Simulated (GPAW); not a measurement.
# Work function of 1T-CrTe2 monolayer at several levels

How far do functional and basis move the work function of 1T-CrTe2 monolayer?

Program: GPAW 26.7.0. Level of theory: GPAW, PAW setups; layer in a repeated cell with vacuum, relaxation of atoms and in-plane cell, in the first sound run; inputs show where later runs differ. Results are calculated unless marked as measured.

Most raw output is cut from this account.

**1. The starting structure**

The cell holds 3 atoms: 2 Te and 1 Cr. Its edges and angles: a = 3.690 Å, b = 3.690 Å, c = 19.155 Å, α = 90.0°, β = 90.0°, γ = 120.0°. Vacuum lies along c.

**2. Relaxation**

Forces are removed first; all later runs use this geometry.

Input file run.py:

```python
import json
import numpy as np
from ase import Atoms
from ase.filters import FrechetCellFilter
from ase.optimize import BFGS
from gpaw import GPAW, PW

slab = Atoms(
    ['Te', 'Cr', 'Te'],
    positions=[
        [1.84500, 1.06521, 8.00000],
        [0.00000, 0.00000, 9.57769],
        [-0.00000, 2.13042, 11.15538]],
    cell=[[3.69, 0.0, 0.0], [-1.845, 3.19563, 0.0], [0.0, 0.0, 19.1554]],
    pbc=[True, True, True],
    magmoms=[0.0, 3.0, 0.0])

slab.calc = GPAW(mode=PW(600), xc='PBE', kpts={'size': (9, 9, 1), 'gamma': True},
                 occupations={'name': 'fermi-dirac', 'width': 0.05}, nbands='160%',
                 convergence={'density': 1e-05}, maxiter=200,
                 symmetry={'tolerance': 1e-3}, txt='slab.txt')
result = {}
# The in-plane cell is free; stress needs a cell that repeats along all three vectors
path = []
opt = BFGS(FrechetCellFilter(slab, mask=[1, 1, 0, 0, 0, 1]), maxstep=0.2)
opt.attach(lambda: path.append((slab.get_potential_energy(), slab.positions.tolist(), slab.get_forces().tolist())))
result['relaxed'] = bool(opt.run(fmax=0.02, steps=45))
result['path'] = path
result['cell'] = slab.cell.tolist()
print('in-plane lattice', slab.cell.cellpar().round(4)[[0, 1, 5]])
energy = slab.get_potential_energy()
fermi = slab.calc.get_fermi_level()
v = slab.calc.get_electrostatic_potential().mean((0, 1)) - fermi
n = slab.calc.get_pseudo_density().mean((0, 1))
L = slab.cell[2, 2]
z = np.arange(len(v)) * L / len(v)
low, high = slab.positions[:, 2].min(), slab.positions[:, 2].max()
below, above = np.interp([low - 5.8, high + 5.8], z, v)
slopes = [np.interp(x, z, np.gradient(v, z)) for x in (low - 5.8, high + 5.8)]
eps = np.array([[slab.calc.get_eigenvalues(k, s) for k in range(len(slab.calc.get_ibz_k_points()))]
                for s in range(slab.calc.get_number_of_spins())]) - fermi
top, bottom = eps[eps < 0].max(), eps[eps > 0].min()
dipole = slab.get_dipole_moment()[2]
print(f'energy {energy:.4f} eV, Fermi level {fermi:.4f} eV, dipole {dipole:.5f} e A')
print(f'potential 5.8 A off the faces, from the Fermi level: lower {below:.4f} eV, upper {above:.4f} eV')
print(f'slope of the potential there: lower {slopes[0]:.5f}, upper {slopes[1]:.5f} eV/A')
print(f'nearest levels on the mesh: {top:.4f} and {bottom:.4f} eV')
print('magnetic moment', round(slab.get_magnetic_moment(), 3))
result.update(energy=energy, fermi=fermi, dipole=dipole, below=below, above=above, slopes=slopes, edges=[top, bottom],
              z=z.tolist(), v=v.tolist(), n=n.tolist(), positions=slab.positions.tolist(),
              forces=slab.get_forces(apply_constraint=False).tolist(), moments=slab.get_magnetic_moments().tolist())
json.dump(result, open('result.json', 'w'))
```

Command:

```bash
> OMP_NUM_THREADS=1 OPENBLAS_NUM_THREADS=1 python run.py
```

It took 3.9 min on 1 thread of AMD EPYC 9B45 (Zen 5), shared host; peak memory 0.46 GiB.

Numbers from this step:

| Property | Result |
| --- | --- |
| dipole along the normal | -6.45e-4 e·Å |
| levels nearest the Fermi level on the mesh | -0.002862, 0.05490 eV from the Fermi level |
| site moments | -0.1262, 2.612, -0.1262 μB |
| sum of the site moments | 2.360 μB |

Table of electrostatic potential energy of an electron (without an applied field's), less the Fermi level, planar mean by z:

z (Å), electrostatic potential energy of an electron (without an applied field's), less the Fermi level, planar mean (eV) and a bar from the least value:
```
      0.0        5.1 ##############################
      0.5        5.1 ##############################
      1.0        5.1 ##############################
      1.5        5.1 ##############################
      2.0        5.1 ##############################
      2.5        5.1 ##############################
      3.0        5.1 ##############################
      3.5        5.1 ##############################
      4.0        5.1 ##############################
      4.5        5.1 ##############################
      5.0        5.1 ##############################
      5.5        5.1 ##############################
      6.0        4.8 ##############################
      6.5        3.9 ############################
      7.0        0.4 ########################
      7.5      -10.4 ##########
      8.0      -18.1 
      8.5       -7.0 ##############
      9.0       -4.0 ##################
      9.5       -9.5 ###########
     10.0       -5.5 ################
     10.5       -4.5 #################
     11.0      -15.4 ####
     11.5      -14.7 ####
     12.0       -2.0 #####################
     12.5        3.3 ############################
     13.0        4.7 #############################
     13.5        5.0 ##############################
     14.0        5.1 ##############################
     14.5        5.1 ##############################
     15.0        5.1 ##############################
     15.5        5.1 ##############################
     16.0        5.1 ##############################
     16.5        5.1 ##############################
     17.0        5.1 ##############################
     17.5        5.1 ##############################
     18.0        5.1 ##############################
     18.5        5.1 ##############################
     19.0        5.1 ##############################
```

The pseudo valence density, planar mean oscillates, so the rows of the table below give means over windows of 1.11 Å about each position, cut where the curve ends. Its maxima inside the range that stand out by 2 % of the span (Å: e/Å³): 7.4: 0.275, 8.6: 0.335, 9.6: 0.437, 10.6: 0.335, 11.8: 0.275. Its minima: 7.9: 0.100, 8.9: 0.303, 10.3: 0.303, 11.3: 0.100.

Pseudo valence density, planar mean against z; means over each step:

| z (Å) | pseudo valence density, planar mean (e/Å³) |
| --- | --- |
| 2.77 | 2.6e-6 |
| 3.88 | 5.3e-5 |
| 4.99 | 0.00118 |
| 6.10 | 0.0251 |
| 7.21 | 0.192 |
| 8.32 | 0.250 |
| 9.43 | 0.366 |
| 10.54 | 0.297 |
| 11.65 | 0.196 |
| 12.76 | 0.0534 |
| 13.87 | 0.00258 |
| 14.98 | 1.2e-4 |
| 16.09 | 5.5e-6 |

Site moment by atom:

| atom | site moment (μB) |
| --- | --- |
| Te1 | -0.13 |
| Cr2 | 2.61 |
| Te3 | -0.13 |

The relaxation lowered the energy of the cell by 0.0525 eV (energies extrapolated to zero smearing; the optimiser's log prints free energies). The largest force left on a free atom is 0.0051 eV/Å.

**3. Plane waves, PBE**

The work function is the vacuum plateau of the electrostatic potential less the Fermi level; a dipole layer lets the two faces have plateaus of their own.

This step: GPAW, PAW setups; slab in vacuum (GPAW 26.7.0).

The cell differs from the one that the last finished run ended in (c 19.155 → 19.337 Å).

run.py: that of step 2 with these lines changed.

```diff
@@ -3,4 +3,2 @@
 from ase import Atoms
-from ase.filters import FrechetCellFilter
-from ase.optimize import BFGS
 from gpaw import GPAW, PW
@@ -10,22 +8,15 @@
     positions=[
-        [1.84500, 1.06521, 8.00000],
-        [0.00000, 0.00000, 9.57769],
-        [-0.00000, 2.13042, 11.15538]],
-    cell=[[3.69, 0.0, 0.0], [-1.845, 3.19563, 0.0], [0.0, 0.0, 19.1554]],
-    pbc=[True, True, True],
+        [1.83982, 1.06222, 8.00000],
+        [-0.00000, 0.00000, 9.66854],
+        [-0.00000, 2.12444, 11.33708]],
+    cell=[[3.67964, 0.0, 0.0], [-1.83982, 3.18666, 0.0], [0.0, 0.0, 19.3371]],
+    pbc=[True, True, False],
     magmoms=[0.0, 3.0, 0.0])
 
-slab.calc = GPAW(mode=PW(600), xc='PBE', kpts={'size': (9, 9, 1), 'gamma': True},
+slab.calc = GPAW(mode=PW(400), xc='PBE', kpts={'size': (9, 9, 1), 'gamma': True},
                  occupations={'name': 'fermi-dirac', 'width': 0.05}, nbands='160%',
                  convergence={'density': 1e-05}, maxiter=200,
+                 poissonsolver={'dipolelayer': 'xy'},
                  symmetry={'tolerance': 1e-3}, txt='slab.txt')
 result = {}
-# The in-plane cell is free; stress needs a cell that repeats along all three vectors
-path = []
-opt = BFGS(FrechetCellFilter(slab, mask=[1, 1, 0, 0, 0, 1]), maxstep=0.2)
-opt.attach(lambda: path.append((slab.get_potential_energy(), slab.positions.tolist(), slab.get_forces().tolist())))
-result['relaxed'] = bool(opt.run(fmax=0.02, steps=45))
-result['path'] = path
-result['cell'] = slab.cell.tolist()
-print('in-plane lattice', slab.cell.cellpar().round(4)[[0, 1, 5]])
 energy = slab.get_potential_energy()
```

Elapsed: 20 s, on 1 thread; peak memory 0.23 GiB.

Numbers from this step:

```
dipole along the normal                    : -6.56e-4 e·Å
levels nearest the Fermi level on the mesh : -0.002506, 0.05528 eV from the Fermi level
upper work function                        : 5.134 eV
lower work function                        : 5.131 eV
site moments                               : -0.1262, 2.610, -0.1262 μB
sum of the site moments                    : 2.358 μB
```

The electrostatic potential energy of an electron (without an applied field's), less the Fermi level, planar mean by z:

| z (Å) | electrostatic potential energy of an electron (without an applied field's), less the Fermi level, planar mean (eV) |
| --- | --- |
| 0 | 5.13 |
| 1 | 5.13 |
| 2 | 5.13 |
| 3 | 5.13 |
| 4 | 5.13 |
| 5 | 5.12 |
| 6 | 4.90 |
| 7 | 1.40 |
| 8 | -18.4 |
| 9 | -3.54 |
| 10 | -6.74 |
| 11 | -13.1 |
| 12 | -3.77 |
| 13 | 4.54 |
| 14 | 5.10 |
| 15 | 5.13 |
| 16 | 5.13 |
| 17 | 5.13 |
| 18 | 5.13 |
| 19 | 5.13 |

The pseudo valence density, planar mean oscillates, so the rows of the table below give means over windows of 1.07 Å about each position, cut where the curve ends. Its maxima inside the range that stand out by 2 % of the span (Å: e/Å³): 7.5: 0.276, 8.6: 0.337, 9.7: 0.437, 10.7: 0.337, 11.8: 0.276. Its minima: 7.9: 0.101, 9.0: 0.302, 10.3: 0.302, 11.4: 0.101.

The pseudo valence density, planar mean by z; means over each step:

| z (Å) | pseudo valence density, planar mean (e/Å³) |
| --- | --- |
| 3.74 | 2.8e-5 |
| 4.81 | 5.4e-4 |
| 5.88 | 0.0107 |
| 6.95 | 0.141 |
| 8.02 | 0.210 |
| 9.09 | 0.340 |
| 10.16 | 0.346 |
| 11.23 | 0.216 |
| 12.30 | 0.156 |
| 13.37 | 0.0135 |
| 14.44 | 6.8e-4 |
| 15.51 | 3.5e-5 |

The potential is flat to 5.5e-5 eV/Å where it is read, so the vacuum is wide enough.

**4. OptPBE vdW: xc = "optPBE-vdW"**

The same geometry under optPBE-vdW, to see how far the functional moves the levels against the vacuum (the van der Waals functionals take revPBE setups).

run.py: that of step 3 with these lines changed.

```diff
@@ -15,3 +15,3 @@
 
-slab.calc = GPAW(mode=PW(400), xc='PBE', kpts={'size': (9, 9, 1), 'gamma': True},
+slab.calc = GPAW(mode=PW(400), xc='optPBE-vdW', kpts={'size': (9, 9, 1), 'gamma': True},
                  occupations={'name': 'fermi-dirac', 'width': 0.05}, nbands='160%',
```

Run time: 28 s. Hardware: 1 thread; peak memory 0.39 GiB.

Numbers from this step:

| Property | Result |
| --- | --- |
| dipole along the normal | -6.54e-4 e·Å |
| levels nearest the Fermi level on the mesh | -0.03643, 3.54e-4 eV from the Fermi level |
| upper work function | 5.351 eV |
| lower work function | 5.347 eV |
| site moments | -0.1253, 2.610, -0.1253 μB |
| sum of the site moments | 2.360 μB |

Table of electrostatic potential energy of an electron (without an applied field's), less the Fermi level, planar mean by z:

| z (Å) | electrostatic potential energy of an electron (without an applied field's), less the Fermi level, planar mean (eV) |
| --- | --- |
| 0.0 | 5.35 |
| 0.5 | 5.35 |
| 1.0 | 5.35 |
| 1.5 | 5.35 |
| 2.0 | 5.35 |
| 2.5 | 5.35 |
| 3.0 | 5.35 |
| 3.5 | 5.35 |
| 4.0 | 5.35 |
| 4.5 | 5.34 |
| 5.0 | 5.33 |
| 5.5 | 5.27 |
| 6.0 | 5.08 |
| 6.5 | 4.32 |
| 7.0 | 1.49 |
| 7.5 | -7.75 |
| 8.0 | -18.4 |
| 8.5 | -8.92 |
| 9.0 | -3.54 |
| 9.5 | -8.72 |
| 10.0 | -6.73 |
| 10.5 | -3.81 |
| 11.0 | -13.1 |
| 11.5 | -16.8 |
| 12.0 | -3.72 |
| 12.5 | 2.83 |
| 13.0 | 4.69 |
| 13.5 | 5.17 |
| 14.0 | 5.30 |
| 14.5 | 5.34 |
| 15.0 | 5.35 |
| 15.5 | 5.35 |
| 16.0 | 5.35 |
| 16.5 | 5.35 |
| 17.0 | 5.35 |
| 17.5 | 5.35 |
| 18.0 | 5.35 |
| 18.5 | 5.35 |
| 19.0 | 5.35 |

Table of pseudo valence density, planar mean by z:

| z (Å) | pseudo valence density, planar mean (e/Å³) |
| --- | --- |
| 0.00 | 1.2e-6 |
| 0.64 | -1.1e-6 |
| 1.29 | 1.2e-6 |
| 1.93 | -8.2e-7 |
| 2.58 | 2.2e-6 |
| 3.22 | 5.8e-6 |
| 3.87 | 3.9e-5 |
| 4.51 | 2.1e-4 |
| 5.37 | 0.00195 |
| 6.02 | 0.0109 |
| 6.66 | 0.0612 |
| 7.31 | 0.244 |
| 7.95 | 0.101 |
| 8.59 | 0.337 |
| 9.24 | 0.320 |
| 9.88 | 0.389 |
| 10.53 | 0.317 |
| 11.17 | 0.161 |
| 11.82 | 0.275 |
| 12.46 | 0.104 |
| 13.11 | 0.0195 |
| 13.75 | 0.00343 |
| 14.61 | 3.7e-4 |
| 15.25 | 6.8e-5 |
| 15.90 | 1.3e-5 |
| 16.54 | 1.2e-6 |
| 17.19 | 1.5e-6 |
| 17.83 | -9.9e-7 |
| 18.48 | 1.2e-6 |
| 19.12 | -1.1e-6 |

Force by atom:

| atom | x (eV/Å) | y (eV/Å) | z (eV/Å) | size |
| --- | --- | --- | --- | --- |
| Te1 | 0.000 | 0.000 | -0.259 | 0.259 |
| Cr2 | 0.000 | 0.000 | 0.000 | 0.000 |
| Te3 | 0.000 | 0.000 | 0.259 | 0.259 |

The upper face's work function is 5.351 eV, against 5.134 eV in the first plane-wave PBE run at this geometry.

**5. Self-consistent run: xc = "RPBE"**

The same geometry under RPBE, to see how far the functional moves the levels against the vacuum.

run.py: that of step 4 with these lines changed.

```diff
@@ -15,3 +15,3 @@
 
-slab.calc = GPAW(mode=PW(400), xc='optPBE-vdW', kpts={'size': (9, 9, 1), 'gamma': True},
+slab.calc = GPAW(mode=PW(400), xc='RPBE', kpts={'size': (9, 9, 1), 'gamma': True},
                  occupations={'name': 'fermi-dirac', 'width': 0.05}, nbands='160%',
```

Wall time 20 s (1 thread); peak memory 0.23 GiB.

Numbers from this step:

```
dipole along the normal                    : -6.53e-4 e·Å
levels nearest the Fermi level on the mesh : -0.008604, 0.04770 eV from the Fermi level
upper work function                        : 5.050 eV
lower work function                        : 5.047 eV
site moments                               : -0.1343, 2.658, -0.1343 μB
sum of the site moments                    : 2.389 μB
```

Electrostatic potential energy of an electron (without an applied field's), less the Fermi level, planar mean against z:

z (Å), electrostatic potential energy of an electron (without an applied field's), less the Fermi level, planar mean (eV) and a bar from the least value:
```
      0.0        5.0 ##############################
      0.5        5.0 ##############################
      1.0        5.0 ##############################
      1.5        5.0 ##############################
      2.0        5.0 ##############################
      2.5        5.0 ##############################
      3.0        5.0 ##############################
      3.5        5.0 ##############################
      4.0        5.0 ##############################
      4.5        5.0 ##############################
      5.0        5.0 ##############################
      5.5        5.0 ##############################
      6.0        4.8 ##############################
      6.5        4.1 #############################
      7.0        1.3 #########################
      7.5       -7.9 ##############
      8.0      -18.5 
      8.5       -9.0 ############
      9.0       -3.6 ###################
      9.5       -8.8 ############
     10.0       -6.8 ###############
     10.5       -3.9 ###################
     11.0      -13.2 #######
     11.5      -17.0 ##
     12.0       -3.9 ###################
     12.5        2.6 ###########################
     13.0        4.5 #############################
     13.5        4.9 ##############################
     14.0        5.0 ##############################
     14.5        5.0 ##############################
     15.0        5.0 ##############################
     15.5        5.0 ##############################
     16.0        5.1 ##############################
     16.5        5.1 ##############################
     17.0        5.1 ##############################
     17.5        5.1 ##############################
     18.0        5.1 ##############################
     18.5        5.1 ##############################
     19.0        5.1 ##############################
```

The upper face's work function is 5.050 eV, against 5.134 eV in the first plane-wave PBE run at this geometry.

**6. Self-consistent run: xc = "vdW-DF2"**

The same geometry under vdW-DF2, to see how far the functional moves the levels against the vacuum (the van der Waals functionals take revPBE setups).

run.py: that of step 5 with these lines changed.

```diff
@@ -15,3 +15,3 @@
 
-slab.calc = GPAW(mode=PW(400), xc='RPBE', kpts={'size': (9, 9, 1), 'gamma': True},
+slab.calc = GPAW(mode=PW(400), xc='vdW-DF2', kpts={'size': (9, 9, 1), 'gamma': True},
                  occupations={'name': 'fermi-dirac', 'width': 0.05}, nbands='160%',
```

It took 29 s on 1 thread; peak memory 0.39 GiB.

This step gave:

- dipole along the normal: -6.54e-4 e·Å
- levels nearest the Fermi level on the mesh: -0.07044, 0.01225 eV from the Fermi level
- upper work function: 5.481 eV
- lower work function: 5.478 eV
- site moments: -0.1024, 2.532, -0.1024 μB
- sum of the site moments: 2.327 μB

Electrostatic potential energy of an electron (without an applied field's), less the Fermi level, planar mean against z:

z (Å), electrostatic potential energy of an electron (without an applied field's), less the Fermi level, planar mean (eV) and a bar from the least value:
```
      0.0        5.5 ##############################
      0.5        5.5 ##############################
      1.0        5.5 ##############################
      1.5        5.5 ##############################
      2.0        5.5 ##############################
      2.5        5.5 ##############################
      3.0        5.5 ##############################
      3.5        5.5 ##############################
      4.0        5.5 ##############################
      4.5        5.5 ##############################
      5.0        5.5 ##############################
      5.5        5.4 ##############################
      6.0        5.2 ##############################
      6.5        4.4 #############################
      7.0        1.5 #########################
      7.5       -7.8 #############
      8.0      -18.5 
      8.5       -9.0 ############
      9.0       -3.7 ###################
      9.5       -8.9 ############
     10.0       -6.9 ###############
     10.5       -3.9 ##################
     11.0      -13.2 #######
     11.5      -16.9 ##
     12.0       -3.8 ##################
     12.5        2.9 ###########################
     13.0        4.8 #############################
     13.5        5.3 ##############################
     14.0        5.4 ##############################
     14.5        5.5 ##############################
     15.0        5.5 ##############################
     15.5        5.5 ##############################
     16.0        5.5 ##############################
     16.5        5.5 ##############################
     17.0        5.5 ##############################
     17.5        5.5 ##############################
     18.0        5.5 ##############################
     18.5        5.5 ##############################
     19.0        5.5 ##############################
```

The upper face's work function is 5.481 eV, against 5.134 eV in the first plane-wave PBE run at this geometry.

(Continued in part 2 of 2.)

[Logs are printed without paths, hosts, clocks, repeated set-up lines and the standing remarks that a program may print on its own settings, such as how far it seeks lower states.]

[Hosts, paths, dates, database ids (printed as entryN), source tags and the programs' standing remarks are cut or masked in the printed files.]
